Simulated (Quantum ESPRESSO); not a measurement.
# Carriers in Cu3TeBr (invented, antiperovskite type), part 3 of 7

Wanted: the gap, valleys, effective masses and constant-relaxation-time transport of Cu3TeBr (invented, antiperovskite type).

Quantum ESPRESSO 7.5; DFT PBE, scalar-relativistic, plane waves, SG15 norm-conserving pseudopotentials.

So far, gap on the ground-state mesh (eV): step 2 (a first look on a coarse mesh) 0.301; step 3 (relaxation) 1.33. The relaxed cell has a = 4.966 Å (conventional setting).

## Step 4: Ground state

The self-consistent density of the unstrained cell, on which its band runs build.

File scf.in:

```
 &control
    calculation='scf',
    prefix='x',
    outdir='./tmp',
    pseudo_dir='./pseudo',
    tprnfor=.true.,
    tstress=.true.,
 /
 &system
    ibrav=0,
    nat=5,
    ntyp=3,
    ecutwfc=80.0,
    occupations='fixed',
    nbnd=42,
 /
 &electrons
    conv_thr=1.0d-12,
    mixing_beta=0.7,
    electron_maxstep=100,
 /
ATOMIC_SPECIES
 Br     79.9040  Br.upf
 Te    127.6000  Te.upf
 Cu     63.5460  Cu.upf
CELL_PARAMETERS angstrom
     4.966254401    0.000000000    0.000000000
     0.000000000    4.966254401    0.000000000
     0.000000000    0.000000000    4.966254401
ATOMIC_POSITIONS crystal
 Br     0.000000000   0.000000000   0.000000000
 Te     0.500000000   0.500000000   0.500000000
 Cu     0.500000000   0.500000000   0.000000000
 Cu     0.500000000   0.000000000   0.500000000
 Cu     0.000000000   0.500000000   0.500000000
K_POINTS automatic
 6 6 6 0 0 0
```

Launch:

```
> OMP_NUM_THREADS=1 mpirun -n 4 pw.x -nk 4 -in scf.in > scf.out
```

The program printed:

```text
[banner, memory and clock lines left out]
Program PWSCF v.7.5

     Message from routine setup:
     using ibrav=0 with symmetry is DISCOURAGED, use correct ibrav instead

     G-vector sticks info

     bravais-lattice index     =            0
     lattice parameter (alat)  =       9.3849  a.u.
     unit-cell volume          =     826.5773 (a.u.)^3
     number of atoms/cell      =            5
     number of atomic types    =            3
     number of electrons       =        80.00
     number of Kohn-Sham states=           42
     kinetic-energy cutoff     =      80.0000  Ry
     charge density cutoff     =     320.0000  Ry
     scf convergence threshold =      1.0E-12
     mixing beta               =       0.7000
     number of iterations used =            8  plain     mixing
     Exchange-correlation= PBE
                           (   1   4   3   4   0   0   0)

     celldm(1)=   9.384861  celldm(2)=   0.000000  celldm(3)=   0.000000
     celldm(4)=   0.000000  celldm(5)=   0.000000  celldm(6)=   0.000000

     crystal axes: (cart. coord. in units of alat)
               a(1) = (   1.000000   0.000000   0.000000 )
               a(2) = (   0.000000   1.000000   0.000000 )
               a(3) = (   0.000000   0.000000   1.000000 )

     reciprocal axes: (cart. coord. in units 2 pi/alat)
               b(1) = (  1.000000  0.000000  0.000000 )
               b(2) = (  0.000000  1.000000  0.000000 )
               b(3) = (  0.000000  0.000000  1.000000 )

     PseudoPot. # 1 for Br read from file:
     ./pseudo/Br.upf
     Pseudo is Norm-conserving, Zval =  7.0
     Using radial grid of  602 points,  6 beta functions with:
                l(1) =   0
                l(2) =   0
                l(3) =   1
                l(4) =   1
                l(5) =   2
                l(6) =   2

     PseudoPot. # 2 for Te read from file:
     ./pseudo/Te.upf
     Pseudo is Norm-conserving, Zval = 16.0
     Using radial grid of  602 points,  6 beta functions with:
                l(1) =   0
                l(2) =   0
                l(3) =   1
                l(4) =   1
                l(5) =   2
                l(6) =   2

     PseudoPot. # 3 for Cu read from file:
     ./pseudo/Cu.upf
     Pseudo is Norm-conserving, Zval = 19.0
     Using radial grid of  602 points,  6 beta functions with:
                l(1) =   0
                l(2) =   0
                l(3) =   1
                l(4) =   1
                l(5) =   2
                l(6) =   2

     atomic species   valence    mass     pseudopotential
     Br                7.00    79.90400     Br( 1.00)
     Te               16.00   127.60000     Te( 1.00)
     Cu               19.00    63.54600     Cu( 1.00)

     48 Sym. Ops., with inversion, found

   Cartesian axes

     site n.     atom                  positions (alat units)
         1        Br     tau(   1) = (   0.0000000   0.0000000   0.0000000  )
         2        Te     tau(   2) = (   0.5000000   0.5000000   0.5000000  )
         3        Cu     tau(   3) = (   0.5000000   0.5000000   0.0000000  )
         4        Cu     tau(   4) = (   0.5000000   0.0000000   0.5000000  )
         5        Cu     tau(   5) = (   0.0000000   0.5000000   0.5000000  )

     number of k points=    20
                       cart. coord. in units 2pi/alat
        k(    1) = (   0.0000000   0.0000000   0.0000000), wk =   0.0092593
        k(    2) = (   0.0000000   0.0000000   0.1666667), wk =   0.0555556
        k(    3) = (   0.0000000   0.0000000   0.3333333), wk =   0.0555556
        k(    4) = (   0.0000000   0.0000000  -0.5000000), wk =   0.0277778
        k(    5) = (   0.0000000   0.1666667   0.1666667), wk =   0.1111111
        k(    6) = (   0.0000000   0.1666667   0.3333333), wk =   0.2222222
        k(    7) = (   0.0000000   0.1666667  -0.5000000), wk =   0.1111111
        k(    8) = (   0.0000000   0.3333333   0.3333333), wk =   0.1111111
        k(    9) = (   0.0000000   0.3333333  -0.5000000), wk =   0.1111111
        k(   10) = (   0.0000000  -0.5000000  -0.5000000), wk =   0.0277778
        k(   11) = (   0.1666667   0.1666667   0.1666667), wk =   0.0740741
        k(   12) = (   0.1666667   0.1666667   0.3333333), wk =   0.2222222
        k(   13) = (   0.1666667   0.1666667  -0.5000000), wk =   0.1111111
        k(   14) = (   0.1666667   0.3333333   0.3333333), wk =   0.2222222
        k(   15) = (   0.1666667   0.3333333  -0.5000000), wk =   0.2222222
        k(   16) = (   0.1666667  -0.5000000  -0.5000000), wk =   0.0555556
        k(   17) = (   0.3333333   0.3333333   0.3333333), wk =   0.0740741
        k(   18) = (   0.3333333   0.3333333  -0.5000000), wk =   0.1111111
        k(   19) = (   0.3333333  -0.5000000  -0.5000000), wk =   0.0555556
        k(   20) = (  -0.5000000  -0.5000000  -0.5000000), wk =   0.0092593

     Dense  grid:    79885 G-vectors     FFT dimensions: (  54,  54,  54)

     Initial potential from superposition of free atoms

     starting charge      79.8714, renormalised to      80.0000
     Starting wfcs are random

     per-process dynamical memory:    87.8 Mb

     Self-consistent Calculation

     iteration #  1     ecut=    80.00 Ry     beta= 0.70
     Davidson diagonalization with overlap
     ethr =  1.00E-02,  avg # of iterations = 16.1

     Threshold (ethr) on eigenvalues was too large:
     Diagonalizing with lowered threshold

     Davidson diagonalization with overlap
     ethr =  2.04E-04,  avg # of iterations =  5.7

     total energy              =   -1297.04623765 Ry
     estimated scf accuracy    <       0.44308514 Ry

     iteration #  2     ecut=    80.00 Ry     beta= 0.70
     Davidson diagonalization with overlap
     ethr =  5.54E-04,  avg # of iterations =  3.1

     total energy              =   -1297.05851545 Ry
     estimated scf accuracy    <       0.88607652 Ry

     iteration #  3     ecut=    80.00 Ry     beta= 0.70
     Davidson diagonalization with overlap
     ethr =  5.54E-04,  avg # of iterations =  2.9

     total energy              =   -1297.25205220 Ry
     estimated scf accuracy    <       0.02228066 Ry

     iteration #  4     ecut=    80.00 Ry     beta= 0.70
     Davidson diagonalization with overlap
     ethr =  2.79E-05,  avg # of iterations =  4.3

     total energy              =   -1297.27891927 Ry
     estimated scf accuracy    <       0.01097243 Ry

     iteration #  5     ecut=    80.00 Ry     beta= 0.70
     Davidson diagonalization with overlap
     ethr =  1.37E-05,  avg # of iterations =  2.1

     total energy              =   -1297.28108789 Ry
     estimated scf accuracy    <       0.00006758 Ry

[...]
estimated scf accuracy    <       0.00000002 Ry

     iteration #  9     ecut=    80.00 Ry     beta= 0.70
     Davidson diagonalization with overlap
     ethr =  2.38E-11,  avg # of iterations =  4.8

     total energy              =   -1297.28117065 Ry
     estimated scf accuracy    <       0.00000001 Ry

     iteration # 10     ecut=    80.00 Ry     beta= 0.70
     Davidson diagonalization with overlap
     ethr =  1.26E-11,  avg # of iterations =  2.0

     total energy              =   -1297.28117065 Ry
     estimated scf accuracy    <          1.3E-09 Ry

     iteration # 11     ecut=    80.00 Ry     beta= 0.70
     Davidson diagonalization with overlap
     ethr =  1.65E-12,  avg # of iterations =  3.5

     total energy              =   -1297.28117065 Ry
     estimated scf accuracy    <          3.4E-11 Ry

     iteration # 12     ecut=    80.00 Ry     beta= 0.70
     Davidson diagonalization with overlap
     ethr =  1.00E-13,  avg # of iterations =  3.2

     total energy              =   -1297.28117065 Ry
     estimated scf accuracy    <          2.4E-12 Ry

     iteration # 13     ecut=    80.00 Ry     beta= 0.70
     Davidson diagonalization with overlap
     ethr =  1.00E-13,  avg # of iterations =  1.1

     End of self-consistent calculation

          k = 0.0000 0.0000 0.0000 (  9939 PWs)   bands (ev):

  -103.9298-103.9297-103.9297 -61.5147 -61.5147 -61.5147 -61.2608 -61.2608
   -61.2608 -61.2607 -61.2607 -61.2607 -29.6920 -29.6920 -29.6471 -29.6471
   -29.6471  -6.1442  -4.7748   4.0013   4.0013   4.0013   5.2496   5.2496
     5.2496   5.4213   5.4213   5.5066   5.7299   5.7299   5.9538   5.9538
     5.9538   6.0297   6.0297   6.0297   6.1468   6.1468   6.1468   6.2007
     8.6203   8.6203

          k = 0.0000 0.0000 0.1667 (  9999 PWs)   bands (ev):

  -103.9298-103.9297-103.9297 -61.5147 -61.5147 -61.5147 -61.2608 -61.2608
   -61.2608 -61.2607 -61.2607 -61.2607 -29.6920 -29.6913 -29.6471 -29.6470
   -29.6470  -6.1250  -4.7461   3.3954   3.9801   3.9801   5.1368   5.2401
     5.2401   5.2564   5.4242   5.6456   5.7674   5.7864   5.8710   5.8710
     5.9539   6.0237   6.0243   6.0243   6.1822   6.3137   6.3306   6.3306
     8.6817   8.9880

          k = 0.0000 0.0000 0.3333 ( 10019 PWs)   bands (ev):

  -103.9298-103.9297-103.9297 -61.5148 -61.5147 -61.5147 -61.2608 -61.2608
   -61.2608 -61.2607 -61.2607 -61.2607 -29.6920 -29.6898 -29.6471 -29.6470
   -29.6470  -6.0867  -4.6849   2.5965   3.9403   3.9403   4.6801   5.2033
     5.2033   5.2702   5.4293   5.7654   5.7855   5.7855   5.8584   5.9067
     5.9539   6.0115   6.1305   6.1675   6.1675   6.4267   6.4784   6.4784
     8.8305   9.6184

          k = 0.0000 0.0000-0.5000 ( 10026 PWs)   bands (ev):

  -103.9298-103.9297-103.9297 -61.5149 -61.5147 -61.5147 -61.2608 -61.2608
   -61.2608 -61.2607 -61.2607 -61.2607 -29.6920 -29.6891 -29.6471 -29.6469
   -29.6469  -6.0675  -4.6522   2.2798   3.9214   3.9214   4.5036   5.1796
     5.1796   5.2773   5.4315   5.7652   5.7652   5.8538   5.8858   5.9244
     5.9540   6.0053   6.0846   6.2743   6.2743   6.4553   6.4981   6.4981
     8.9237   9.9635

          k = 0.0000 0.1667 0.1667 (  9993 PWs)   bands (ev):

  -103.9298-103.9297-103.9297 -61.5149 -61.5147 -61.5146 -61.2609 -61.2608
[...]
8.8728   9.4702

          k = 0.0000 0.1667 0.3333 ( 10015 PWs)   bands (ev):

  -103.9298-103.9297-103.9297 -61.5150 -61.5147 -61.5146 -61.2609 -61.2608
[...]
9.0184  10.0300

          k = 0.0000 0.1667-0.5000 ( 10004 PWs)   bands (ev):

  -103.9298-103.9297-103.9297 -61.5151 -61.5147 -61.5146 -61.2610 -61.2607
[...]
9.0845  10.2801

          k = 0.0000 0.3333 0.3333 ( 10007 PWs)   bands (ev):

  -103.9298-103.9297-103.9297 -61.5152 -61.5147 -61.5145 -61.2611 -61.2608
[...]
8.8763  10.2728

          k = 0.0000 0.3333-0.5000 (  9998 PWs)   bands (ev):

  -103.9297-103.9297-103.9297 -61.5153 -61.5147 -61.5144 -61.2611 -61.2608
[...]
8.7810   9.8081

          k = 0.0000-0.5000-0.5000 (  9972 PWs)   bands (ev):

  -103.9297-103.9297-103.9297 -61.5153 -61.5147 -61.5144 -61.2612 -61.2607
[...]
8.5661   9.2033

          k = 0.1667 0.1667 0.1667 (  9987 PWs)   bands (ev):

  -103.9298-103.9297-103.9297 -61.5150 -61.5146 -61.5146 -61.2609 -61.2608
[...]
9.5203   9.5203

          k = 0.1667 0.1667 0.3333 (  9973 PWs)   bands (ev):

  -103.9298-103.9297-103.9297 -61.5151 -61.5146 -61.5146 -61.2609 -61.2609
[...]
9.6327  10.1282

          k = 0.1667 0.1667-0.5000 ( 10016 PWs)   bands (ev):

  -103.9298-103.9297-103.9297 -61.5152 -61.5146 -61.5145 -61.2610 -61.2609
[...]
9.6969  10.2056

          k = 0.1667 0.3333 0.3333 (  9975 PWs)   bands (ev):

  -103.9297-103.9297-103.9297 -61.5153 -61.5146 -61.5145 -61.2611 -61.2609
[...]
9.7432  10.4692

          k = 0.1667 0.3333-0.5000 (  9986 PWs)   bands (ev):

  -103.9297-103.9297-103.9297 -61.5154 -61.5146 -61.5144 -61.2611 -61.2610
[...]
9.6854  10.0860

          k = 0.1667-0.5000-0.5000 (  9952 PWs)   bands (ev):

  -103.9297-103.9297-103.9297 -61.5155 -61.5146 -61.5144 -61.2612 -61.2610
[...]
9.6170   9.7297

          k = 0.3333 0.3333 0.3333 (  9961 PWs)   bands (ev):

  -103.9297-103.9297-103.9297 -61.5155 -61.5145 -61.5145 -61.2611 -61.2611
[...]
10.5527  11.2980

          k = 0.3333 0.3333-0.5000 (  9994 PWs)   bands (ev):

  -103.9297-103.9297-103.9297 -61.5156 -61.5145 -61.5144 -61.2611 -61.2611
[...]
10.5598  11.2246

          k = 0.3333-0.5000-0.5000 (  9952 PWs)   bands (ev):

  -103.9297-103.9297-103.9297 -61.5157 -61.5145 -61.5144 -61.2612 -61.2611
   -61.2611 -61.2604 -61.2604 -61.2603 -29.6883 -29.6876 -29.6468 -29.6468
   -29.6468  -6.0268  -4.2550   2.1391   2.1391   2.4907   5.0136   5.0136
     5.1414   5.5604   5.5768   5.5768   5.6592   5.6592   5.6734   5.9300
     6.0851   6.1026   6.1128   6.1128   6.1532   6.6720   6.8199   6.8199
    10.6930  11.2640

          k =-0.5000-0.5000-0.5000 (  9952 PWs)   bands (ev):

  -103.9297-103.9297-103.9297 -61.5158 -61.5144 -61.5144 -61.2612 -61.2612
   -61.2612 -61.2603 -61.2603 -61.2603 -29.6876 -29.6876 -29.6468 -29.6468
   -29.6468  -6.0220  -4.1928   2.1664   2.1664   2.1664   5.0905   5.0905
     5.0905   5.5350   5.5350   5.5350   5.6556   5.6556   5.6556   5.8589
     6.1006   6.1006   6.1046   6.1046   6.1046   6.6838   6.6838   6.6838
    11.1956  11.1956

     highest occupied, lowest unoccupied level (ev):     7.2406    8.5661

!    total energy              =   -1297.28117065 Ry
     estimated scf accuracy    <          1.4E-13 Ry

     The total energy is the sum of the following terms:
     one-electron contribution =   -1088.76636125 Ry
     hartree contribution      =     561.38845132 Ry
     xc contribution           =    -128.51101147 Ry
     ewald contribution        =    -641.39224926 Ry

     convergence has been achieved in  13 iterations

     Forces acting on atoms (cartesian axes, Ry/au):

     atom    1 type  1   force =     0.00000000    0.00000000    0.00000000
     atom    2 type  2   force =     0.00000000    0.00000000    0.00000000
     atom    3 type  3   force =     0.00000000    0.00000000    0.00000000
     atom    4 type  3   force =     0.00000000    0.00000000    0.00000000
     atom    5 type  3   force =     0.00000000    0.00000000    0.00000000

     Total force =     0.000000     Total SCF correction =     0.000000

     Computing stress (Cartesian axis) and pressure

          total   stress  (Ry/bohr**3)                   (kbar)     P=       -0.08
  -0.00000055   0.00000000   0.00000000           -0.08        0.00        0.00
   0.00000000  -0.00000055   0.00000000            0.00       -0.08        0.00
   0.00000000   0.00000000  -0.00000055            0.00        0.00       -0.08

     XML data file, charge density, pseudopotentials, collected wavefunctions
```

It took 62 s on 4 MPI ranks of Arm Neoverse V2, shared host; peak memory 0.17 GiB; 4.1 min of CPU time.

At this level the gap is 1.33 eV on the k-mesh of the self-consistent run, which can miss the band edges.

[end of part 3 of 7]

[Launcher and loader lines and one remark on files are left out of these logs.]

[Logs are printed without paths, hosts, clocks, repeated set-up lines and the standing remarks that a program may print on its own settings, such as how far it seeks lower states.]

[Hosts, paths, dates, database ids (printed as entryN), source tags and the programs' standing remarks are cut or masked in the printed files.]
